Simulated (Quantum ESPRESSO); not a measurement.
# 1T-HfS2, 1 layer: cutoff convergence, part 2 of 3

Which setting serves for 1T-HfS2, 1 layer? The runs below step through one kind of setting.

Quantum ESPRESSO 7.5; plane-wave DFT, PBE, PseudoDojo norm-conserving pseudopotentials.

So far. Step 2 (Ground state: ecutwfc 75 Ry, ecutrho 300 Ry): Inside the slab this potential holds the local part of the pseudopotentials, which can be repulsive at the nuclei; only its value in the vacuum has a meaning of its own. Step 3 (SCF with pw.x: ecutwfc 62 Ry, ecutrho 248 Ry): Counted from each run's own zero (the valence top), the vacuum level differs from the first run's by +0 meV.

## Step 4: Ground state: ecutwfc 50 Ry, ecutrho 200 Ry

c2.in

```
&control
  prefix = 'c2'
  outdir = './out'
  pseudo_dir = './pseudo'
  calculation = 'scf'
  tprnfor = .true.
/
&system
  ibrav = 0
  nat = 3
  ntyp = 2
  ecutwfc = 50
  ecutrho = 200
  occupations = 'smearing'
  smearing = 'fd'
  degauss = 0.004
  assume_isolated = 'esm'
  esm_bc = 'bc1'
/
&electrons
  conv_thr = 1e-07
  mixing_beta = 0.4
  electron_maxstep = 120
  mixing_mode = 'local-TF'
/
ATOMIC_SPECIES
  S   32.0600  S.dojo-sr-pbe-0.4.1-standard.upf
  Hf  178.4900  Hf.dojo-sr-pbe-0.4.1-standard.upf
CELL_PARAMETERS angstrom
  3.64000000000000 0.00000000000000 0.00000000000000
  -1.82000000000000 3.15233246977536 0.00000000000000
  0.00000000000000 0.00000000000000 20.21215919074174
ATOMIC_POSITIONS crystal
  S   0.666666666667 0.333333333333 -0.079461060059
  Hf  0.000000000000 0.000000000000 0.000000000000
  S   0.333333333333 0.666666666667 0.079461060059
K_POINTS automatic
  6 6 1 0 0 0
```

On the command line:

```console
$ OMP_NUM_THREADS=1 mpirun -n 4 pw.x -nk 2 -in c2.in > c2.out
```

The program printed:

```text
[banner, memory and clock lines left out]
Program PWSCF v.7.5 starts
[...]
Message from routine setup:
[...]
number of electrons       =        24.00
     number of Kohn-Sham states=           16
     kinetic-energy cutoff     =      50.0000  Ry
     charge density cutoff     =     200.0000  Ry
[...]
number of k points=     7  Fermi-Dirac smearing, width (Ry)=  0.0040
[...]
Dense  grid:    74811 G-vectors     FFT dimensions: (  32,  32, 180)
[...]
negative rho (up, down):  1.422E-05 0.000E+00
     Starting wfcs are   18 randomized atomic wfcs
[...]
negative rho (up, down):  5.105E-04 0.000E+00
[...]
estimated scf accuracy    <       0.49084103 Ry
[...]
negative rho (up, down):  3.155E-03 0.000E+00
[...]
estimated scf accuracy    <       0.19292338 Ry
[...]
negative rho (up, down):  5.669E-03 0.000E+00
[...]
estimated scf accuracy    <       0.09767717 Ry
[...]
negative rho (up, down):  4.445E-03 0.000E+00
[...]
estimated scf accuracy    <       0.20353571 Ry
[...]
negative rho (up, down):  3.633E-04 0.000E+00
[...]
estimated scf accuracy    <       0.20972272 Ry
[...]
negative rho (up, down):  2.051E-04 0.000E+00
[...]
estimated scf accuracy    <       0.02480360 Ry
[...]
negative rho (up, down):  1.829E-04 0.000E+00
[...]
estimated scf accuracy    <       0.01916359 Ry
[...]
negative rho (up, down):  2.289E-04 0.000E+00
[...]
estimated scf accuracy    <       0.01845833 Ry
[...]
negative rho (up, down):  7.517E-04 0.000E+00
[...]
estimated scf accuracy    <       0.00817101 Ry
[...]
negative rho (up, down):  3.306E-04 0.000E+00
[...]
estimated scf accuracy    <       0.00474988 Ry
[...]
negative rho (up, down):  1.649E-04 0.000E+00
[...]
estimated scf accuracy    <       0.00540629 Ry
[...]
negative rho (up, down):  1.948E-07 0.000E+00
[...]
estimated scf accuracy    <       0.00535869 Ry
[...]
negative rho (up, down):  2.015E-08 0.000E+00
[...]
estimated scf accuracy    <       0.00165920 Ry
[...]
estimated scf accuracy    <       0.00094721 Ry
[...]
estimated scf accuracy    <       0.00350751 Ry
[...]
negative rho (up, down):  7.164E-05 0.000E+00
[...]
estimated scf accuracy    <       0.00106952 Ry
[...]
negative rho (up, down):  3.650E-04 0.000E+00
[...]
estimated scf accuracy    <       0.00003549 Ry
[...]
negative rho (up, down):  7.490E-05 0.000E+00
[...]
estimated scf accuracy    <       0.00008318 Ry
[...]
negative rho (up, down):  1.664E-04 0.000E+00
[...]
estimated scf accuracy    <       0.00004586 Ry
[...]
negative rho (up, down):  2.239E-05 0.000E+00
[...]
estimated scf accuracy    <       0.00007079 Ry
[...]
negative rho (up, down):  3.106E-06 0.000E+00
[...]
estimated scf accuracy    <       0.00004211 Ry
[...]
negative rho (up, down):  1.855E-05 0.000E+00
[...]
estimated scf accuracy    <       0.00009542 Ry
[...]
negative rho (up, down):  7.410E-05 0.000E+00
[...]
estimated scf accuracy    <       0.00002453 Ry
[...]
negative rho (up, down):  5.650E-05 0.000E+00
[...]
estimated scf accuracy    <       0.00000043 Ry
[...]
negative rho (up, down):  3.507E-05 0.000E+00
[...]
estimated scf accuracy    <       0.00000283 Ry
[...]
negative rho (up, down):  1.065E-06 0.000E+00
[...]
estimated scf accuracy    <       0.00000030 Ry
[...]
estimated scf accuracy    <       0.00000128 Ry
[...]
estimated scf accuracy    <       0.00000058 Ry
[...]
negative rho (up, down):  1.789E-06 0.000E+00
[...]
estimated scf accuracy    <       0.00000012 Ry
[...]
negative rho (up, down):  3.941E-06 0.000E+00
[...]
estimated scf accuracy    <       0.00000015 Ry
[...]
the Fermi energy is    -5.8553 ev
!    total energy              =    -157.30065219 Ry
     estimated scf accuracy    <       0.00000002 Ry
     smearing contrib. (-TS)   =      -0.00000442 Ry
     internal energy E=F+TS    =    -157.30064777 Ry
[...]
one-electron contribution =     452.83001048 Ry
     hartree contribution      =    -231.00946115 Ry
     xc contribution           =     -41.04856905 Ry
     ewald contribution        =    -338.07262805 Ry
     convergence has been achieved in  31 iterations
[...]
Total force =     0.093530     Total SCF correction =     0.000391
[...]
```

Run time: 19 s. Hardware: 4 MPI ranks of Intel Xeon Platinum 8488C (Sapphire Rapids), shared host; peak memory 0.35 GiB; 77 s of CPU time.

This step gave:

* free energy: -2140.1844 eV
* Fermi energy: -5.855 eV
* valence top, on the run's zero: -6.262 eV
* conduction bottom, on the run's zero: -5.425 eV
* gap by band count: 0.8369 eV
* vacuum line at the lower end of the cell, over the valence top: 6.262 eV
* vacuum line at the upper end of the cell, over the valence top: 6.262 eV

The program's own clock; routines nest. Time by routine:

```csv
routine,wall time (s),calls
PWSCF,18.69,1
electrons,17.69,1
c_bands,9.16,31
cegterg,7.64,124
h_psi,6.26,661
mix_rho,6.18,31
vloc_psi,4.83,661
fftw,4.58,13280
ffts,2.36,3619
sum_band,1.36,31
v_of_rho,0.82,32
init_run,0.81,1
calbec,0.78,677
h_psi:calbec,0.76,661
```

Counted from each run's own zero (the valence top), the vacuum level differs from the first run's by -2 meV.

## Step 5: Ground state: ecutwfc 42 Ry, ecutrho 168 Ry

c3.in, as its differences from the input of step 4:

```diff
@@ -1,3 +1,3 @@
 &control
-  prefix = 'c2'
+  prefix = 'c3'
   outdir = './out'
@@ -11,4 +11,4 @@
   ntyp = 2
-  ecutwfc = 50
-  ecutrho = 200
+  ecutwfc = 42
+  ecutrho = 168
   occupations = 'smearing'
```

On the command line:

```console
$ OMP_NUM_THREADS=1 mpirun -n 4 pw.x -nk 2 -in c3.in > c3.out
```

The program printed:

```text
[banner, memory and clock lines left out]
Program PWSCF v.7.5 starts
[...]
Message from routine setup:
[...]
number of electrons       =        24.00
     number of Kohn-Sham states=           16
     kinetic-energy cutoff     =      42.0000  Ry
     charge density cutoff     =     168.0000  Ry
[...]
number of k points=     7  Fermi-Dirac smearing, width (Ry)=  0.0040
[...]
Dense  grid:    57547 G-vectors     FFT dimensions: (  30,  30, 160)
[...]
negative rho (up, down):  1.864E-04 0.000E+00
     Starting wfcs are   18 randomized atomic wfcs
[...]
negative rho (up, down):  3.418E-04 0.000E+00
[...]
estimated scf accuracy    <       0.48080056 Ry
[...]
negative rho (up, down):  2.390E-03 0.000E+00
[...]
estimated scf accuracy    <       0.19197672 Ry
[...]
negative rho (up, down):  4.106E-03 0.000E+00
[...]
estimated scf accuracy    <       0.08095880 Ry
[...]
negative rho (up, down):  2.844E-03 0.000E+00
[...]
estimated scf accuracy    <       0.15188750 Ry
[...]
negative rho (up, down):  4.847E-04 0.000E+00
[...]
estimated scf accuracy    <       0.15518042 Ry
[...]
negative rho (up, down):  3.965E-04 0.000E+00
[...]
estimated scf accuracy    <       0.01889636 Ry
[...]
negative rho (up, down):  6.264E-04 0.000E+00
[...]
estimated scf accuracy    <       0.01426174 Ry
[...]
negative rho (up, down):  2.526E-06 0.000E+00
[...]
estimated scf accuracy    <       0.00897773 Ry
[...]
negative rho (up, down):  6.569E-07 0.000E+00
[...]
estimated scf accuracy    <       0.00279094 Ry
[...]
negative rho (up, down):  1.071E-06 0.000E+00
[...]
estimated scf accuracy    <       0.00732646 Ry
[...]
negative rho (up, down):  4.014E-07 0.000E+00
[...]
estimated scf accuracy    <       0.00606761 Ry
[...]
negative rho (up, down):  1.371E-05 0.000E+00
[...]
estimated scf accuracy    <       0.00484205 Ry
[...]
negative rho (up, down):  1.889E-07 0.000E+00
[...]
estimated scf accuracy    <       0.00174393 Ry
[...]
negative rho (up, down):  3.899E-06 0.000E+00
[...]
estimated scf accuracy    <       0.00025263 Ry
[...]
negative rho (up, down):  3.654E-06 0.000E+00
[...]
estimated scf accuracy    <       0.00097569 Ry
[...]
negative rho (up, down):  1.993E-07 0.000E+00
[...]
estimated scf accuracy    <       0.00088829 Ry
[...]
negative rho (up, down):  8.982E-07 0.000E+00
[...]
estimated scf accuracy    <       0.00115850 Ry
[...]
negative rho (up, down):  6.233E-05 0.000E+00
[...]
estimated scf accuracy    <       0.00017722 Ry
[...]
negative rho (up, down):  3.948E-05 0.000E+00
[...]
estimated scf accuracy    <       0.00011346 Ry
[...]
negative rho (up, down):  2.964E-06 0.000E+00
[...]
estimated scf accuracy    <       0.00028433 Ry
[...]
negative rho (up, down):  2.463E-05 0.000E+00
[...]
estimated scf accuracy    <       0.00009170 Ry
[...]
negative rho (up, down):  3.624E-05 0.000E+00
[...]
estimated scf accuracy    <       0.00047411 Ry
[...]
negative rho (up, down):  4.199E-06 0.000E+00
[...]
estimated scf accuracy    <       0.00016034 Ry
[...]
negative rho (up, down):  7.397E-06 0.000E+00
[...]
estimated scf accuracy    <       0.00003481 Ry
[...]
negative rho (up, down):  2.321E-05 0.000E+00
[...]
estimated scf accuracy    <       0.00004766 Ry
[...]
negative rho (up, down):  1.081E-06 0.000E+00
[...]
estimated scf accuracy    <       0.00001531 Ry
[...]
negative rho (up, down):  4.041E-07 0.000E+00
[...]
estimated scf accuracy    <       0.00000032 Ry
[...]
negative rho (up, down):  4.906E-07 0.000E+00
[...]
estimated scf accuracy    <       0.00000019 Ry
[...]
negative rho (up, down):  9.347E-08 0.000E+00
[...]
estimated scf accuracy    <       0.00000020 Ry
[...]
estimated scf accuracy    <       0.00000013 Ry
[...]
negative rho (up, down):  1.506E-08 0.000E+00
[...]
estimated scf accuracy    <       0.00000075 Ry
[...]
negative rho (up, down):  7.286E-06 0.000E+00
[...]
estimated scf accuracy    <       0.00000024 Ry
[...]
the Fermi energy is    -5.8549 ev
!    total energy              =    -157.29493550 Ry
     estimated scf accuracy    <       0.00000008 Ry
     smearing contrib. (-TS)   =      -0.00000448 Ry
     internal energy E=F+TS    =    -157.29493102 Ry
[...]
one-electron contribution =     452.84134907 Ry
     hartree contribution      =    -231.01613156 Ry
     xc contribution           =     -41.04752049 Ry
     ewald contribution        =    -338.07262805 Ry
     convergence has been achieved in  33 iterations
[...]
Total force =     0.093546     Total SCF correction =     0.000750
[...]
```

Elapsed: 18 s, on 4 MPI ranks; peak memory 0.31 GiB; 73 s of CPU time.

Read from the output:

* free energy: -2140.1066 eV
* valence top, on the run's zero: -6.261 eV
* conduction bottom, on the run's zero: -5.426 eV
* gap by band count: 0.8352 eV
* vacuum line at the lower end of the cell, over the valence top: 6.261 eV
* vacuum line at the upper end of the cell, over the valence top: 6.261 eV

The program's own clock; routines nest. Time by routine:

```
     routine  wall time (s)  calls
       PWSCF           17.8      1
   electrons          16.92      1
     c_bands           9.37     33
     cegterg           8.24    132
       h_psi           7.21    709
        fftw           6.34  13736
    vloc_psi           6.09    709
     mix_rho           5.33     33
        ffts           2.44   3963
    sum_band           1.41     33
    init_run            0.7      1
    v_of_rho           0.66     34
      calbec           0.62    725
h_psi:calbec            0.6    709
```

Counted from each run's own zero (the valence top), the vacuum level differs from the first run's by -3 meV.

## Step 6: SCF with pw.x: ecutwfc 35 Ry, ecutrho 140 Ry

c4.in, as its differences from the input of step 5:

```diff
@@ -1,3 +1,3 @@
 &control
-  prefix = 'c3'
+  prefix = 'c4'
   outdir = './out'
@@ -11,4 +11,4 @@
   ntyp = 2
-  ecutwfc = 42
-  ecutrho = 168
+  ecutwfc = 35
+  ecutrho = 140
   occupations = 'smearing'
```

On the command line:

```console
$ OMP_NUM_THREADS=1 mpirun -n 4 pw.x -nk 2 -in c4.in > c4.out
```

The program printed:

```text
[banner, memory and clock lines left out]
Program PWSCF v.7.5 starts
[...]
Message from routine setup:
[...]
number of electrons       =        24.00
     number of Kohn-Sham states=           16
     kinetic-energy cutoff     =      35.0000  Ry
     charge density cutoff     =     140.0000  Ry
[...]
number of k points=     7  Fermi-Dirac smearing, width (Ry)=  0.0040
[...]
Dense  grid:    43685 G-vectors     FFT dimensions: (  25,  25, 144)
[...]
negative rho (up, down):  6.641E-05 0.000E+00
     Starting wfcs are   18 randomized atomic wfcs
[...]
negative rho (up, down):  2.990E-04 0.000E+00
[...]
estimated scf accuracy    <       0.46644398 Ry
[...]
negative rho (up, down):  1.545E-03 0.000E+00
[...]
estimated scf accuracy    <       0.16944913 Ry
[...]
estimated scf accuracy    <       0.05017494 Ry
[...]
negative rho (up, down):  6.834E-04 0.000E+00
[...]
estimated scf accuracy    <       0.02290722 Ry
[...]
estimated scf accuracy    <       0.03215699 Ry
[...]
estimated scf accuracy    <       0.00293986 Ry
[...]
estimated scf accuracy    <       0.00830675 Ry
[...]
estimated scf accuracy    <       0.00799863 Ry
[...]
estimated scf accuracy    <       0.00554112 Ry
[...]
estimated scf accuracy    <       0.00292989 Ry
[...]
estimated scf accuracy    <       0.00348592 Ry
[...]
estimated scf accuracy    <       0.00229196 Ry
[...]
estimated scf accuracy    <       0.00031509 Ry
[...]
estimated scf accuracy    <       0.00103746 Ry
[...]
negative rho (up, down):  1.281E-04 0.000E+00
[...]
estimated scf accuracy    <       0.00093899 Ry
[...]
negative rho (up, down):  2.745E-04 0.000E+00
[...]
estimated scf accuracy    <       0.00042479 Ry
[...]
negative rho (up, down):  3.926E-04 0.000E+00
[...]
estimated scf accuracy    <       0.00032346 Ry
[...]
negative rho (up, down):  4.954E-05 0.000E+00
[...]
estimated scf accuracy    <       0.00016110 Ry
[...]
estimated scf accuracy    <       0.00002845 Ry
[...]
negative rho (up, down):  4.637E-06 0.000E+00
[...]
estimated scf accuracy    <       0.00006474 Ry
[...]
negative rho (up, down):  1.330E-05 0.000E+00
[...]
estimated scf accuracy    <       0.00002677 Ry
[...]
negative rho (up, down):  9.791E-07 0.000E+00
[...]
estimated scf accuracy    <       0.00000155 Ry
[...]
the Fermi energy is    -5.8616 ev
!    total energy              =    -157.26932481 Ry
     estimated scf accuracy    <       0.00000006 Ry
     smearing contrib. (-TS)   =      -0.00000467 Ry
     internal energy E=F+TS    =    -157.26932015 Ry
[...]
one-electron contribution =     452.87938368 Ry
     hartree contribution      =    -231.03380899 Ry
     xc contribution           =     -41.04226679 Ry
     ewald contribution        =    -338.07262805 Ry
     convergence has been achieved in  23 iterations
[...]
Total force =     0.093515     Total SCF correction =     0.000324
[...]
```

It took 8.5 s on 4 MPI ranks; peak memory 0.28 GiB; 33 s of CPU time.

This step gave:

- free energy: -2139.7582 eV
- Fermi energy: -5.862 eV
- valence top, on the run's zero: -6.265 eV
- conduction bottom, on the run's zero: -5.435 eV
- gap by band count: 0.8302 eV
- vacuum line at the lower end of the cell, over the valence top: 6.265 eV
- vacuum line at the upper end of the cell, over the valence top: 6.265 eV

The program's own clock; routines nest. Time by routine:

| routine | wall time (s) | calls |
| --- | --- | --- |
| PWSCF | 7.79 | 1 |
| electrons | 7.22 | 1 |
| c_bands | 4.39 | 23 |
| cegterg | 3.15 | 92 |
| h_psi | 2.54 | 480 |
| fftw | 1.99 | 9758 |
| vloc_psi | 1.95 | 480 |
| mix_rho | 1.88 | 23 |
| ffts | 0.74 | 2213 |
| sum_band | 0.56 | 23 |
| init_run | 0.43 | 1 |
| calbec | 0.33 | 496 |
| h_psi:calbec | 0.32 | 480 |
| hinit0 | 0.3 | 1 |

Counted from each run's own zero (the valence top), the vacuum level differs from the first run's by +1 meV.

## Step 7: Ground state: ecutwfc 28 Ry, ecutrho 112 Ry

c5.in, as its differences from the input of step 6:

```diff
@@ -1,3 +1,3 @@
 &control
-  prefix = 'c4'
+  prefix = 'c5'
   outdir = './out'
@@ -11,4 +11,4 @@
   ntyp = 2
-  ecutwfc = 35
-  ecutrho = 140
+  ecutwfc = 28
+  ecutrho = 112
   occupations = 'smearing'
```

On the command line:

```console
$ OMP_NUM_THREADS=1 mpirun -n 4 pw.x -nk 2 -in c5.in > c5.out
```

The program printed:

```text
[banner, memory and clock lines left out]
Program PWSCF v.7.5 starts
[...]
Message from routine setup:
[...]
number of electrons       =        24.00
     number of Kohn-Sham states=           16
     kinetic-energy cutoff     =      28.0000  Ry
     charge density cutoff     =     112.0000  Ry
[...]
number of k points=     7  Fermi-Dirac smearing, width (Ry)=  0.0040
[...]
Dense  grid:    31431 G-vectors     FFT dimensions: (  24,  24, 135)
[...]
negative rho (up, down):  7.386E-04 0.000E+00
     Starting wfcs are   18 randomized atomic wfcs
[...]
negative rho (up, down):  8.618E-04 0.000E+00
[...]
estimated scf accuracy    <       0.43980854 Ry
[...]
negative rho (up, down):  2.261E-03 0.000E+00
[...]
estimated scf accuracy    <       0.18205567 Ry
[...]
negative rho (up, down):  1.149E-03 0.000E+00
[...]
estimated scf accuracy    <       0.06938908 Ry
[...]
negative rho (up, down):  5.909E-03 0.000E+00
[...]
estimated scf accuracy    <       0.03731958 Ry
[...]
estimated scf accuracy    <       0.10112918 Ry
[...]
estimated scf accuracy    <       0.00521885 Ry
[...]
estimated scf accuracy    <       0.01016996 Ry
[...]
estimated scf accuracy    <       0.01004234 Ry
[...]
estimated scf accuracy    <       0.01674944 Ry
[...]
estimated scf accuracy    <       0.01320993 Ry
[...]
estimated scf accuracy    <       0.01430761 Ry
[...]
negative rho (up, down):  1.143E-07 0.000E+00
[...]
estimated scf accuracy    <       0.01172224 Ry
[...]
estimated scf accuracy    <       0.01762111 Ry
[...]
negative rho (up, down):  4.802E-08 0.000E+00
[...]
estimated scf accuracy    <       0.00189968 Ry
[...]
negative rho (up, down):  1.560E-03 0.000E+00
[...]
estimated scf accuracy    <       0.03515069 Ry
[...]
estimated scf accuracy    <       0.21906297 Ry
[...]
negative rho (up, down):  6.998E-05 0.000E+00
[...]
estimated scf accuracy    <       0.00144479 Ry
[...]
negative rho (up, down):  1.902E-05 0.000E+00
[...]
estimated scf accuracy    <       0.00399695 Ry
[...]
estimated scf accuracy    <       0.00047555 Ry
[...]
negative rho (up, down):  8.042E-05 0.000E+00
[...]
estimated scf accuracy    <       0.00029506 Ry
[...]
negative rho (up, down):  1.414E-05 0.000E+00
[...]
estimated scf accuracy    <       0.00012393 Ry
[...]
negative rho (up, down):  1.144E-04 0.000E+00
[...]
estimated scf accuracy    <       0.00002712 Ry
[...]
negative rho (up, down):  3.273E-04 0.000E+00
[...]
estimated scf accuracy    <       0.00003474 Ry
[...]
negative rho (up, down):  2.585E-04 0.000E+00
[...]
estimated scf accuracy    <       0.00002523 Ry
[...]
negative rho (up, down):  9.887E-07 0.000E+00
[...]
estimated scf accuracy    <       0.00000131 Ry
[...]
negative rho (up, down):  2.708E-07 0.000E+00
[...]
estimated scf accuracy    <       0.00000385 Ry
[...]
the Fermi energy is    -5.8718 ev
!    total energy              =    -157.18641886 Ry
     estimated scf accuracy    <       0.00000006 Ry
     smearing contrib. (-TS)   =      -0.00000514 Ry
     internal energy E=F+TS    =    -157.18641372 Ry
[...]
one-electron contribution =     453.01731703 Ry
     hartree contribution      =    -231.10363456 Ry
     xc contribution           =     -41.02746815 Ry
     ewald contribution        =    -338.07262804 Ry
     convergence has been achieved in  27 iterations
[...]
Total force =     0.091917     Total SCF correction =     0.000398
[...]
```

Elapsed: 12 s, on 4 MPI ranks; peak memory 0.25 GiB; 48 s of CPU time.

Read from the output:

```
free energy                                                    : -2138.6302 eV
Fermi energy                                                   : -5.872 eV
valence top, on the run's zero                                 : -6.269 eV
conduction bottom, on the run's zero                           : -5.451 eV
gap by band count                                              : 0.8182 eV
vacuum line at the lower end of the cell, over the valence top : 6.269 eV
vacuum line at the upper end of the cell, over the valence top : 6.269 eV
```

The program's own clock; routines nest. Time by routine:

```
     routine  wall time (s)  calls
       PWSCF          11.64      1
   electrons          10.98      1
     c_bands           7.26     27
     cegterg            5.5    108
       h_psi           4.73    638
        fftw           4.34  13168
    vloc_psi            4.1    638
     mix_rho           2.37     27
        ffts           1.22   2689
    sum_band           0.85     27
    init_run           0.48      1
      calbec           0.38    654
h_psi:calbec           0.36    638
    v_of_rho           0.33     28
```

Counted from each run's own zero (the valence top), the vacuum level differs from the first run's by +5 meV.

[end of part 2 of 3]

[Logs are printed without paths, hosts, clocks, repeated set-up lines and the standing remarks that a program may print on its own settings, such as how far it seeks lower states.]

[Hosts, paths, dates, database ids (printed as entryN), source tags and the programs' standing remarks are cut or masked in the printed files.]

[Maps of the electrostatic potential energy from the unnamed code leave out the sawtooth potential of an applied field or a dipole correction, so their vacuum need not be flat; planar profiles and work functions include it.]
